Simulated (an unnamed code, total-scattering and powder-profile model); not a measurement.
## Sc₃CrN: what the settings do to G(r)

Space group Pm-3m (no. 221), a = 4.4510 Å.

```
site  atom    x    y    z
  1a    Cr    0    0    0
  3c    Sc  1/2    0  1/2
  1b     N  1/2  1/2  1/2
```

A made-up structure: cell and coordinates come from a PBE relaxation of a made-up starting structure.

Simulated PDF in the usual small-box form: Gaussian pair peaks weighted by bi bj/⟨b⟩² (atomic numbers for X-rays), the baseline −4πρ₀r, resolution damping and a Fourier cut at Qmax. Base settings: X-ray weights (bi = Z), Uiso Cr 0.0076, Sc 0.0089, N 0.0103 Å², Qmax 27 Å⁻¹, Qdamp 0.02 Å⁻¹, Qbroad 0.01 Å⁻¹, δ₂ 2.5 Å², r up to 12.0 Å.

Maxima of clear prominence from the shortest distance on (24 at most), r in Å (G in Å⁻²): 2.22 (0.2), 3.15 (12.1), 3.85 (-1.5), 4.45 (1.7), 5.45 (11.0), 6.29 (2.2), 7.04 (6.4), 7.71 (-1.7), 8.32 (13.1), 9.44 (6.3), 9.96 (1.8), 10.42 (0.7), 10.92 (0.1), 11.35 (13.1).

Change: Qmax to 35.

Maxima: 2.22 (0.2), 3.15 (12.1), 3.85 (-1.5), 4.45 (1.7), 5.45 (11.0), 6.30 (2.2), 7.04 (6.4), 7.71 (-1.7), 8.32 (13.1), 9.44 (6.3), 9.96 (1.8), 10.42 (0.7), 10.92 (0.1), 11.35 (13.2). Against the base, the maximum nearest 2.22 Å goes from 0.2 to 0.2 Å⁻² (shells may merge or split there), the r.m.s. of G beyond 8.4 Å goes from 4.44 to 4.44 and the largest change of G is +0.0 Å⁻², at 3.1 Å. Qmax sets the resolution: a lower cut widens all peaks alike and adds ripples of period 2π/Qmax.

Change: Qmax to 16.

Maxima: 2.24 (0.5), 2.64 (-1.1), 3.14 (11.1), 3.81 (-1.5), 4.47 (1.4), 4.96 (-0.6), 5.44 (10.6), 6.29 (1.8), 7.04 (5.9), 7.76 (-2.0), 8.32 (12.4), 9.43 (5.7), 9.97 (1.9), 10.42 (1.0), 10.89 (0.2), 11.35 (12.6). Against the base, the maximum nearest 2.22 Å goes from 0.2 to 0.5 Å⁻² (shells may merge or split there), the r.m.s. of G beyond 8.4 Å goes from 4.44 to 4.45, the largest change of G is +1.1 Å⁻², at 3.0 Å and the ripple well below the shortest distance goes from 0.01 to 0.26. Qmax sets the resolution: a lower cut widens all peaks alike and adds ripples of period 2π/Qmax.

Change: the radiation to neutrons.

Maxima: 2.22 (3.5), 3.15 (8.2), 3.85 (-1.8), 4.45 (1.6), 4.98 (3.2), 5.45 (7.0), 6.30 (2.1), 6.68 (1.6), 7.03 (3.5), 8.32 (8.2), 9.40 (3.8), 10.01 (2.7), 11.34 (8.2). Against the base, the maximum nearest 2.22 Å goes from 0.2 to 3.5 Å⁻² (shells may merge or split there), the r.m.s. of G beyond 8.4 Å goes from 4.44 to 3.36 and the largest change of G is -5.0 Å⁻², at 11.3 Å. Distances stay, weights change with bi bj.

Change: δ₂ to 0.

Maxima: 2.21 (-0.3), 3.15 (10.2), 4.45 (1.4), 5.45 (10.4), 6.30 (2.0), 7.04 (6.2), 7.71 (-1.8), 8.32 (12.8), 9.44 (6.2), 9.96 (1.7), 10.42 (0.6), 10.92 (0.1), 11.35 (13.0). Against the base, the maximum nearest 2.22 Å goes from 0.2 to -0.3 Å⁻² (shells may merge or split there), the r.m.s. of G beyond 8.4 Å goes from 4.44 to 4.39 and the largest change of G is -1.9 Å⁻², at 3.1 Å. δ₂ narrows mostly the nearest peaks, as correlated motion does.

**Question.** One more setting was changed from the base, and the maxima became 2.22 (0.2), 3.15 (11.3), 3.85 (-1.3), 4.45 (1.5), 5.45 (9.0), 6.29 (1.6), 7.04 (4.5), 7.71 (-1.1), 8.32 (8.1), 9.44 (3.4), 9.96 (0.9), 10.42 (0.3), 10.92 (0.1), 11.35 (5.3). Which, and how?

Against the base, the maximum nearest 2.22 Å goes from 0.2 to 0.2 Å⁻² (shells may merge or split there), the r.m.s. of G beyond 8.4 Å goes from 4.44 to 2.08 and the largest change of G is -7.8 Å⁻², at 11.3 Å. The change: Qdamp to 0.12. Qdamp scales G by exp(−(Qdamp r)²/2), so it lowers the near peaks least.

Measured cost of a run of the study that this comes from (unnamed code, cell relaxation, PBE, spin-polarised, Sc3CrN, 5 atoms, k-mesh 6×6×6, cutoff 420 eV): 17 s on 4 threads of Arm Neoverse V2, shared host.

[Logs are printed without paths, hosts, clocks, repeated set-up lines and the standing remarks that a program may print on its own settings, such as how far it seeks lower states.]

[A formula made up here can match a known compound.]
